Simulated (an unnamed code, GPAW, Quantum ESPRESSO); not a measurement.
# The valence band of CdS as photoemission sees it

Wanted: projected DOS of CdS, weighted into photoemission and X-ray emission spectra, at several levels of theory.

Calculated with the unnamed code, Quantum ESPRESSO 7.5 and GPAW 26.7.0; DFT, PBE, plane-wave PAW, default files, scalar-relativistic, in the first sound run; inputs show where later runs differ.

The database entry behind the starting cell differs from later determinations by our own check (about 0.35 % long), so it need not match the best structure at ambient conditions.

## Step 1: The starting structure

Symmetry: P6_3mc, No. 186, hexagonal system. The conventional cell has a = 4.150 Å, b = 4.150 Å, c = 6.737 Å, α = 90.00°, β = 90.00°, γ = 120.00°. Nearest to Cd lie 4 S at 2.53 to 2.54 Å. S has 4 Cd at 2.53 to 2.54 Å nearest. Farther neighbours and most contacts between anions are not listed.

## Step 2: Self-consistent run, DOS and bands

First the ground state, then the DOS by atom and shell, which the cross sections turn into spectra. The DOS is taken on a denser mesh than the density.

Input file input.yaml:

```yaml
crystal:
  lattice:
    - [4.15, 0.0, 0.0]
    - [-2.075, 3.5940054257, 0.0]
    - [0.0, 0.0, 6.737]
  atoms:
    - { symbol: Cd, position: [0.6666666667, 0.3333333333, 0.5] }
    - { symbol: Cd, position: [0.3333333333, 0.6666666667, 0.0] }
    - { symbol: S, position: [0.6666666667, 0.3333333333, 0.875] }
    - { symbol: S, position: [0.3333333333, 0.6666666667, 0.375] }
kpoints:
  mp_grid: { grid: [6, 6, 4] }
  band_path:
    path:
      - [[0.0, 0.0, 0.0], [0.5, 0.0, 0.0], [0.333333, 0.333333, 0.0], [0.0, 0.0, 0.0], [0.0, 0.0, 0.5], [0.5, 0.0, 0.5], [0.333333, 0.333333, 0.5], [0.0, 0.0, 0.5]]
      - [[0.5, 0.0, 0.5], [0.5, 0.0, 0.0]]
      - [[0.333333, 0.333333, 0.5], [0.333333, 0.333333, 0.0]]
    npoints: 10
scf:
  occupations: { method: fermi_dirac, width: 0.02 }
  n_extra_bands: 12
hamiltonian:
  xc: pbe
  pseudopotentials: { kind: paw }
output:
  forces: true
  stress: true
  dos:
    projected: true
    de: 0.05
    e_range: [-28, 12]
    nscf_kmesh: { grid: [12, 12, 8] }
  fatbands: true
  write_density: true
  write_potential: true
  elf: true
  volumetric_format: npy
```

Started as:

```bash
dft run input.yaml --threads 4 --pin off --max-ram 12288MiB --backend cpu --events-out ev --progress --plain --runs-dir out
```

Numbers of over 12 decimals in the logs are rounded to 6 here.

What it wrote:

```text
scf.n_extra_bands = 12 over 26 filled bands (N_el = 52.0): the run solves 38 bands
Engine: dft, x86_64-unknown-linux-gnu
Pseudopotentials: kind: paw
Pseudopotential: Cd, paw, valence charge 20, recommended cutoff 420 eV (normal), Cd.paw
Pseudopotential: S, paw, valence charge 6, recommended cutoff 420 eV (normal), S.paw
Functional definition: PBE
  parameter kappa = 0.804
  parameter beta = 0.066725
  exchange = pbe_x(kappa = kappa, mu = beta*pi^2/3)
  correlation = pbe_c(beta = beta)
Crystal: 4 atoms, lattice volume = 100.483 Å³
Basis set: ecut = 420 eV, 1973 PW (Γ), exchange–correlation on 60×60×96 points (8 copies of the dense FFT grid, shifted against one another)
Bands: 38, of which v1, the nominal top of the filled ones, is band 26 counted from 1 (25 counted from 0)
Symmetry: 12 space group operations
Space group: P63mc (ITA 186), of the structure as read, at distance tolerance 4.6e-5 Å
k-points: 21 of 144 (time reversal used)
Non-local potential: Cd, projectors of the file, l = 0: 3, l = 1: 2, l = 2: 2, l = 3: 1
Non-local potential: S, projectors of the file, l = 0: 2, l = 1: 2, l = 2: 2
PAW form: soft (Blöchl's): semilocal exchange-correlation on the pseudo side does not see the compensation charge
PAW one-centre angular grid: Cd, 590 points (default); XC on 64 Gauss nodes
PAW one-centre angular grid: S, 110 points (default); XC on 64 Gauss nodes
Initial density: superposition of atomic densities (neutral atoms: chi_scale 0, normalization atom), corrected by the library's trained network
Initial wavefunctions: pseudopotential atomic-orbital guess
Functional: x = pbe(κ = 0.804, μ = 0.219515), c = pbe(β = 0.066725)
SCF iter   1: F=—  HF=-18315.634762 eV  |F-HF|=—  |Δ(HF+E_count)|=         —  Δρ=6.17e-4  dr2=4.10e-4  ethr=1.77e-3  ⟨swp⟩=6.0  Hψ=3390  notcnv=0  defer=27
preconditioner: auto → Resta (q_TF=auto, 2.445 Å⁻¹)  ε∞=3.5  [insulator: Δε(μ)=1.190 eV  Ē_g=13.926 eV  σ=0.020 eV  W_gap=1.00  n_scr=22 (ndim 8)  ℏωp=22.2 eV  f_vac=0.131  D(μ)=0.00/eV (n_scr^D=0)  ε∞_Penn≈3.5]
SCF iter   2: F=—  HF=-18315.636158 eV  |F-HF|=—  |Δ(HF+E_count)|=   1.40e-3  Δρ=3.18e-4  dr2=1.13e-4  ethr=7.89e-7  ⟨swp⟩=2.5  Hψ=1580  notcnv=0  defer=75
SCF iter   3: F=—  HF=-18315.636201 eV  |F-HF|=—  |Δ(HF+E_count)|=   4.24e-5  Δρ=1.34e-4  dr2=1.51e-5  ethr=2.16e-7  ⟨swp⟩=2.0  Hψ=848  notcnv=0  defer=75
SCF iter   4: F=—  HF=-18315.636318 eV  |F-HF|=—  |Δ(HF+E_count)|=   1.17e-4  Δρ=3.68e-5  dr2=1.25e-6  ethr=2.91e-8  ⟨swp⟩=2.0  Hψ=1066  notcnv=0  defer=75
iter 5 did not close the SCF: its close was put off for the readings that it lacked (scf_convergence_deferred on its scf_iter line)
SCF iter   5: F=-18315.636321 eV  HF=-18315.636321 eV  |F-HF|=1.03e-7  |Δ(HF+E_count)|=   3.21e-6  Δρ=1.09e-5  dr2=9.82e-8  ethr=2.40e-9  ⟨swp⟩=2.0  Hψ=1078  notcnv=0  defer=75
SCF iter   6: F=-18315.636321 eV  HF=-18315.636321 eV  |F-HF|=1.25e-9  |Δ(HF+E_count)|=   1.31e-7  Δρ=3.53e-6  dr2=1.54e-8  ethr=1.89e-10  ⟨swp⟩=10.6  Hψ=5056  notcnv=0
SCF 1 converged in 6 iterations: F = -18315.636321 eV  dr2 = 1.54e-8
  greatest PAW one-centre occupation: 1.000 electrons in one spin orbital (limit 2), on the Cd atom at site 1 (counted from 0), in its partial waves of l = 0
NSCF: frozen V_eff on 93 k-points
NSCF: frozen V_eff on 95 k-points
SCF converged after 6 iterations
Free energy (F): -18315.636321 eV
Harris-Foulkes:  -18315.636321 eV  (|F-HF|=1.25e-9)
Internal energy: -18315.636321 eV  (E = F + TS)
E sigma→0 (E₀):  -18315.636321 eV
Fermi energy:    7.337863 eV
--- Per-component energies (eV) ---
  E_band       = -1020.648916
  E_kinetic    = 1223.489863
  E_local      = -8071.809930  (includes V_loc(G=0)·N_el)
  E_nonlocal   = 124.357325
  E_hartree    = 3706.048709
  E_xc         = -547.682754
  E_vxc        = -618.079237  (∫ρ·V_xc dr)
  E_paw        = -9367.647340  (= ΣΔE_a)
  E_vpaw       = -1090.710061  (= ΣTr[D̂ρ^β])
  E_aug_tail   = 0.000032  (compensation charges beyond the density's cutoff)
  E_ewald      = -5382.392226
  E_smearing   = -0.000000  (= −TS)
  E_closure    = -0.000000  (closes the sum)
  Σ components = -18315.636321   (vs F -18315.636321, Δ=0.00e0)
--- Forces (eV/Å), atoms counted from 1 ---
  atom   1  Cd     0.00000000    -0.00000000    -0.06715754
  atom   2  Cd     0.00000000     0.00000000    -0.06715754
  atom   3  S      0.00000000    -0.00000000     0.06715545
  atom   4  S      0.00000000     0.00000000     0.06715545
  max |Σ_I F_I| component: 4.17e-6 eV/Å
--- Stress (GPa, compression-positive) ---
        1.867652      -0.000000      -0.000000
        0.000000       1.867652       0.000000
       -0.000000       0.000000       2.490287
  P = ⅓ Tr σ = 2.0752 GPa (20.752 kbar)
--- Band table (eV; the first three rows and the last of 21) ---
  k-point 0: bands = [... 22 lower, 5.9772, 6.6895, 6.7325, 6.7325, 7.9281, 9.5230, 13.1917, 13.1917, ... 8 higher]
  k-point 1: bands = [... 22 lower, 6.0815, 6.0815, 6.6149, 6.6149, 8.8123, 9.5958, 13.0355, 13.2613, ... 8 higher]
  k-point 2: bands = [... 22 lower, 6.3416, 6.3416, 6.3416, 6.3416, 9.5733, 9.5733, 12.9041, 12.9041, ... 8 higher]
  k-point 20: bands = [... 22 lower, 4.3588, 4.3588, 5.6308, 5.6308, 11.1202, 11.1202, 12.8230, 12.8230, ... 8 higher]
```

Wall time 7.9 s (4 threads of Intel Xeon Platinum 8488C (Sapphire Rapids), shared host); peak memory 0.58 GiB.

The column dr2 measures how far the density is from self-consistency, as an energy; F and HF (Harris–Foulkes) agree once it is small.

Numbers from this step:

- free energy: -18315.6363 eV
- Fermi energy: 7.338 eV
- symmetry operations: 12
- pressure: 2.075 GPa
- gap on the k-mesh: 1.196 eV
- zero of energy: valence-band maximum
- share of occupied states in no projected shell: 0.0106 of the occupied states in the window
- gap on the path: 1.196 eV
- least direct gap on the path: 1.196 eV
- valence top on path: 0 eV

Electronic bands along the path, in eV, zero at the valence-band maximum; v1 is the highest filled band, c1 the lowest empty one:

| point | v4 | v3 | v2 | v1 | c1 | c2 | c3 | c4 |
| --- | --- | --- | --- | --- | --- | --- | --- | --- |
| Γ | -0.76 | -0.04 | 0.00 | 0.00 | 1.20 | 2.79 | 6.46 | 6.46 |
| halfway | -1.91 | -1.34 | -0.49 | -0.36 | 2.97 | 4.00 | 5.49 | 6.40 |
| M | -2.61 | -1.84 | -1.28 | -0.72 | 3.70 | 3.89 | 5.11 | 6.37 |
| halfway | -2.65 | -2.14 | -1.42 | -1.18 | 4.31 | 4.69 | 4.94 | 6.43 |
| K | -3.04 | -1.83 | -1.83 | -1.59 | 4.65 | 5.07 | 5.07 | 7.14 |
| halfway | -2.35 | -1.64 | -0.65 | -0.61 | 3.39 | 4.51 | 5.55 | 5.80 |
| Γ | -0.76 | -0.04 | 0.00 | 0.00 | 1.20 | 2.79 | 6.46 | 6.46 |
| halfway | -0.65 | -0.65 | -0.12 | -0.12 | 2.08 | 2.86 | 6.30 | 6.53 |
| A | -0.39 | -0.39 | -0.39 | -0.39 | 2.84 | 2.84 | 6.17 | 6.17 |
| halfway | -1.30 | -1.30 | -0.88 | -0.88 | 3.81 | 3.81 | 5.41 | 5.41 |
| L | -1.32 | -1.32 | -1.31 | -1.31 | 3.48 | 3.48 | 5.39 | 5.39 |
| halfway | -1.92 | -1.92 | -1.15 | -1.15 | 4.01 | 4.01 | 5.71 | 5.71 |
| H | -2.37 | -2.37 | -1.10 | -1.10 | 4.39 | 4.39 | 6.09 | 6.09 |
| halfway | -1.33 | -1.33 | -1.17 | -1.17 | 4.13 | 4.13 | 5.41 | 5.41 |
| A | -0.39 | -0.39 | -0.39 | -0.39 | 2.84 | 2.84 | 6.17 | 6.17 |
| jump to L | -1.32 | -1.32 | -1.31 | -1.31 | 3.48 | 3.48 | 5.39 | 5.39 |
| halfway | -2.11 | -1.69 | -1.10 | -0.91 | 3.32 | 3.91 | 5.57 | 5.62 |
| M | -2.61 | -1.84 | -1.28 | -0.72 | 3.70 | 3.89 | 5.11 | 6.37 |
| jump to H | -2.37 | -2.37 | -1.10 | -1.10 | 4.39 | 4.39 | 6.09 | 6.09 |
| halfway | -2.85 | -1.84 | -1.46 | -1.46 | 4.77 | 4.77 | 5.09 | 6.73 |
| K | -3.04 | -1.83 | -1.83 | -1.59 | 4.65 | 5.07 | 5.07 | 7.14 |

Of the projections kept (Cd s, Cd d, S s, S p, not projected), the largest for each band there; the rest of the weight can lie on other orbitals:

```
point        v4        v3        v2        v1                  c1                  c2                  c3                  c4
    Γ  S p 0.91  S p 0.91  S p 0.91  S p 0.91           Cd s 0.69           Cd s 0.55  not projected 1.00  not projected 1.00
    M  S p 0.89  S p 0.93  S p 0.88  S p 0.91           Cd s 0.56  not projected 0.56  not projected 0.93  not projected 0.50
    K  S p 0.94  S p 0.90  S p 0.90  S p 0.88  not projected 0.97           Cd s 0.58           Cd s 0.58  not projected 0.98
    Γ  S p 0.91  S p 0.91  S p 0.91  S p 0.91           Cd s 0.69           Cd s 0.55  not projected 1.00  not projected 1.00
    A  S p 0.91  S p 0.91  S p 0.91  S p 0.91           Cd s 0.55           Cd s 0.55  not projected 0.87  not projected 0.87
    L  S p 0.91  S p 0.91  S p 0.90  S p 0.90  not projected 0.48  not projected 0.48  not projected 0.75  not projected 0.75
```

The DOS has structure finer than the step of the table below, so its rows give means over 1 eV, whole bins alone (the curve runs from -13.8 to 10.7 eV). Peaks (eV: height): total -11.8: 15.0, -7.6: 39.0, -7.2: 41.1, 5.4: 6.95; Cd 4d -7.6: 36.3, -7.2: 40.8; S 3p -7.6: 2.65, -3.9: 3.81, -1.1: 5.79, 4.1: 0.743; S 3s -11.8: 13.1; Cd 5s -11.9: 1.02, -3.9: 1.85, 4.1: 1.42, 5.4: 0.734.

* holds the states left over by the projection beside any projected weight of its own. Table of DOS by E, zero at the valence-band maximum; means over each step; values in states/eV/cell:

| E (eV) | total | Cd 4d | S 3p | S 3s | Cd 5s | Cd 5p* |
| --- | --- | --- | --- | --- | --- | --- |
| -13 | 0 | 0 | 0 | 0 | 0 | 0 |
| -12 | 4.00 | 0.308 | 0.00350 | 3.34 | 0.334 | 0.0150 |
| -11 | 0 | 0 | 0 | 0 | 0 | 0 |
| -10 | 0 | 0 | 0 | 0 | 0 | 0 |
| -9 | 0 | 0 | 0 | 0 | 0 | 0 |
| -8 | 4.50 | 4.19 | 0.294 | 0.00154 | 0.00987 | 0.00459 |
| -7 | 15.5 | 14.8 | 0.364 | 0.227 | 0.0903 | 0.0208 |
| -6 | 0.00117 | 0.00103 | 0 | 1.2e-4 | 0 | 0 |
| -5 | 0 | 0 | 0 | 0 | 0 | 0 |
| -4 | 2.31 | 0.0849 | 1.48 | 0.0476 | 0.672 | 0.0251 |
| -3 | 1.57 | 0.0986 | 1.09 | 0.0804 | 0.267 | 0.0383 |
| -2 | 3.02 | 0.157 | 2.59 | 0.0416 | 0.103 | 0.125 |
| -1 | 4.49 | 0.274 | 4.00 | 0.0149 | 0.0334 | 0.164 |
| 0 | 0.607 | 0.0450 | 0.548 | 5.7e-4 | 9.7e-4 | 0.0130 |
| 1 | 0.00209 | 0 | 2.0e-4 | 5.4e-4 | 0.00132 | 1.3e-5 |
| 2 | 0.0998 | 6.4e-4 | 0.0220 | 0.0191 | 0.0559 | 0.00208 |
| 3 | 0.817 | 0.00198 | 0.177 | 0.0823 | 0.416 | 0.139 |
| 4 | 2.53 | 0.00508 | 0.544 | 0.101 | 1.10 | 0.781 |
| 5 | 1.82 | 0.00410 | 0.257 | 0.0116 | 0.371 | 1.18 |
| 6 | 2.64 | 0.00526 | 0.204 | 0.00786 | 0.232 | 2.19 |
| 7 | 3.55 | 0.00486 | 0.111 | 0.00378 | 0.0861 | 3.34 |
| 8 | 3.00 | 0.00385 | 0.0904 | 0.00278 | 0.0882 | 2.81 |
| 9 | 1.78 | 0.00175 | 0.0309 | 0.00100 | 0.0174 | 1.73 |
| 10 | 2.60 | 0.00216 | 0.0309 | 0.00133 | 0.0244 | 2.54 |

Sums over each group's atoms; a table of it gives point samples, which can step over narrow peaks. The DOS of the group by E, zero at the valence-band maximum; values in states/eV:

```
E (eV)  Cd1: Cd 4d  S3: S 3p  S3: S 3s  Cd1: Cd 5s
   -13           0         0         0           0
   -12       0.435   0.00694      5.40       0.749
   -11           0         0         0           0
   -10           0         0         0           0
    -9           0         0         0           0
    -8           0         0         0           0
    -7        12.8     0.125     0.220       0.108
    -6           0         0         0           0
    -5           0         0         0           0
    -4       0.113      2.54    0.0458        1.20
    -3      0.0840     0.762    0.0772       0.212
    -2       0.159      2.68    0.0413       0.101
    -1       0.338      4.97    0.0134      0.0305
     0      0.0217     0.253    3.8e-5      5.6e-5
     1           0         0         0           0
     2      6.4e-4    0.0197    0.0184      0.0517
     3     0.00167     0.141    0.0741       0.331
     4     0.00624     0.642     0.109        1.28
     5     0.00144     0.133   0.00362       0.200
     6     0.00481     0.182   0.00474       0.205
     7     0.00675     0.144   0.00453      0.0940
     8     0.00436     0.101   0.00264      0.0973
     9     0.00163    0.0285    8.4e-4      0.0145
    10     0.00250    0.0369   0.00155      0.0275
```

This run's widths, added to any smearing of the DOS itself: Gaussian 0.15 eV, Lorentzian 0.1 eV. Table of intensity by binding energy, zero at the valence-band maximum; values in % of the maximum within 13 eV:

```
binding energy (eV)  21.2 eV  100 eV  1253.6 eV  1486.7 eV  5414.7 eV
               -1.0    0.194   0.164     0.0358     0.0353     0.0376
               -0.5    0.358   0.297     0.0551     0.0540     0.0557
                0.0     2.17    1.77      0.254      0.245      0.228
                0.5     12.8    10.4       1.38       1.33       1.22
                1.0     29.0    23.5       2.99       2.87       2.68
                1.5     21.3    17.4       2.19       2.11       2.13
                2.0     16.2    13.3       1.71       1.66       1.86
                2.5     11.3    9.51       1.32       1.29       1.71
                3.0     5.46    4.98      0.922      0.929       1.64
                3.5     9.49    8.67       1.56       1.59       3.24
                4.0     14.2    12.5       1.95       1.98       4.60
                4.5    0.742   0.676      0.227      0.228      0.324
                5.0    0.430   0.413      0.251      0.251      0.284
                5.5    0.498   0.497      0.394      0.395      0.417
                6.0    0.884   0.906      0.816      0.817      0.846
                6.5     5.56    6.09       5.69       5.71       6.03
                7.0     35.1    36.0       35.4       35.4       36.1
                7.5     93.4    92.1       87.9       87.9       87.7
                8.0     3.36    3.34       3.18       3.18       3.19
                8.5    0.903   0.921      0.858      0.858      0.876
                9.0    0.435   0.465      0.415      0.415      0.437
                9.5    0.260   0.307      0.254      0.255      0.286
               10.0    0.174   0.253      0.184      0.187      0.233
               10.5    0.126   0.276      0.165      0.169      0.255
               11.0        -   0.489      0.223      0.233      0.453
               11.5        -    3.54       1.30       1.39       3.27
               12.0        -    23.2       8.12       8.75       22.3
               12.5        -   0.956      0.356      0.381      0.925
               13.0        -   0.271      0.115      0.121      0.254
               13.5        -   0.143     0.0672     0.0700      0.132
```

Maxima picked by a test of local sharpness, so broad peaks and shoulders can be missing; peaks within 0.45 eV of a curve's cut are left out. Valence peaks, by row:

| photon energy (eV) | binding energy (eV) | height (% of the maximum within 13 eV) | main shell | its share (%) |
| --- | --- | --- | --- | --- |
| 21.2 | 7.489 | 99.54 | Cd 4d | 91.07 |
| 21.2 | 7.239 | 100 | Cd 4d | 97.17 |
| 21.2 | 3.889 | 17.55 | S 3p | 96.14 |
| 21.2 | 1.089 | 31.23 | S 3p | 95.55 |
| 100 | 11.84 | 43.72 | S 3s | 91.84 |
| 100 | 7.489 | 98.15 | Cd 4d | 92.52 |
| 100 | 7.239 | 100 | Cd 4d | 97.35 |
| 100 | 3.889 | 15.55 | S 3p | 87.19 |
| 100 | 1.089 | 25.32 | S 3p | 94.67 |
| 1254 | 11.84 | 15.54 | S 3s | 77.98 |
| 1254 | 7.489 | 93.64 | Cd 4d | 99.3 |
| 1254 | 7.239 | 100 | Cd 4d | 99.67 |
| 1487 | 11.84 | 16.68 | S 3s | 79.19 |
| 1487 | 7.489 | 93.6 | Cd 4d | 99.33 |
| 1487 | 7.239 | 100 | Cd 4d | 99.67 |
| 5415 | 11.84 | 40.74 | S 3s | 87.78 |
| 5415 | 7.489 | 93.43 | Cd 4d | 99.12 |
| 5415 | 7.239 | 100 | Cd 4d | 99.28 |
| 5415 | 3.889 | 5.788 | Cd 5s | 71.17 |

The intensity has structure finer than the step of the table below, so its rows give means over 1 eV, whole bins alone (the curve runs from -13.8 to 1.44 eV). Peaks (eV: height): S K-beta -7.5: 15.9, -1.2: 99.9; S K-beta, E along x -7.5: 15.8, -1.3: 97.4; S K-beta, E along y -7.5: 15.8, -1.3: 97.4; S K-beta, E along z -7.5: 16.2, -1.2: 106; S L2,3 -11.9: 99.6.

Shapes are the site's partial DOS without matrix elements, which overweights lines from ligand s bands. Intensity against emission energy less the core level's binding energy, zero at the valence-band maximum; means over each step; values in % of the unpolarised maximum:

```csv
emission energy less the core level's binding energy (eV),S K-beta,"S K-beta, E along x","S K-beta, E along y","S K-beta, E along z","S L2,3"
-13,0.308,0.307,0.307,0.310,1.25
-12,0.441,0.440,0.440,0.445,58.0
-11,0.527,0.525,0.525,0.530,5.62
-10,0.764,0.760,0.760,0.771,0.191
-9,1.53,1.52,1.52,1.56,0.0825
-8,8.25,8.15,8.15,8.44,0.169
-7,9.98,9.93,9.93,10.1,3.72
-6,3.61,3.58,3.58,3.66,0.629
-5,7.47,7.33,7.33,7.76,0.0430
-4,35.1,34.6,34.6,36.2,0.951
-3,41.5,41.8,41.8,41.0,1.54
-2,72.1,73.7,73.7,68.9,0.818
-1,89.1,87.7,87.7,92.0,0.304
0,29.3,29.9,29.9,28.0,0.0308
```

The broadened DOS, unweighted empty DOS has structure finer than the step of the table below, so its rows give means over 0.5 eV, whole bins alone (the curve runs from -0.964 to 10.1 eV). Peaks (eV: height): 4.04: 2.79, 5.54: 4.00, 6.94: 4.29.

Table of broadened DOS, unweighted empty DOS by E, zero at the valence-band maximum; means over each step:

```csv
E (eV),"broadened DOS, unweighted empty DOS (states/eV/cell)"
0.5,7.3e-6
1.0,0.00172
1.5,0.0274
2.0,0.0979
2.5,0.239
3.0,0.741
3.5,1.94
4.0,2.66
4.5,1.81
5.0,1.42
5.5,3.58
6.0,2.62
6.5,2.26
7.0,3.97
7.5,3.17
8.0,3.07
8.5,2.30
9.0,1.78
9.5,1.84
```

ELF in the ac plane at fractional y = 0.333, with atoms of Cd and S within 0.2 Å of it. It is the smooth field of the valence electrons, not physical close to the nuclei.

Ten even steps from '0' (0.01) to '9' (0.88), each cell a mean:
```
21111489878996
31112699524897
41113699301798
41013699635898
31002589999987
10001367899864
00000133444432
00000111222111
00000112444321
11221124687531
23442135898631
35663124787531
46775213565421
57776312333212
56776311122112
45664310111012
23442100000001
11111000000000
01110000000000
11111112333211
11111136777642
11111268999873
```
Columns run along a (4.1 Å), rows up along c (6.7 Å). Atoms in or near the plane, at fractional coordinates: Cd at (0.67, 0.50), S at (0.67, 0.87).

Electrostatic potential energy in the ac plane at fractional y = 0.333, with atoms of Cd and S within 0.2 Å of it. With pseudopotentials it is smooth inside the atoms' cores, unlike the true potential.

Ten even steps from '0' (-28 eV) to '9' (12 eV), each cell a mean:
```
98889985101489
99899972000068
99999961021058
99999972000168
99999986212489
99999998767899
99999999888899
99999988656789
99999975333478
99999863211258
99999853100247
99999853101257
99999974222368
99999987545689
99999998878899
99999999999999
99999999999999
99999999999999
99999999999999
99999999999999
98889999999999
98888998767899
```
Columns run along a (4.1 Å; values clipped at the 3rd and 97th percentile), rows up along c (6.7 Å). Atoms in or near the plane, at fractional coordinates: Cd at (0.67, 0.50), S at (0.67, 0.87).

(Part 1 of 8 ends here.)

[Logs are printed without paths, hosts, clocks, repeated set-up lines and the standing remarks that a program may print on its own settings, such as how far it seeks lower states.]

[Hosts, paths, dates, database ids (printed as entryN), source tags and the programs' standing remarks are cut or masked in the printed files.]

[Maps of the electrostatic potential energy from the unnamed code leave out the sawtooth potential of an applied field or a dipole correction, so their vacuum need not be flat; work functions include it.]

[Peak lists hold at most the 14 tallest peaks of each spectrum; further lines can be left out.]
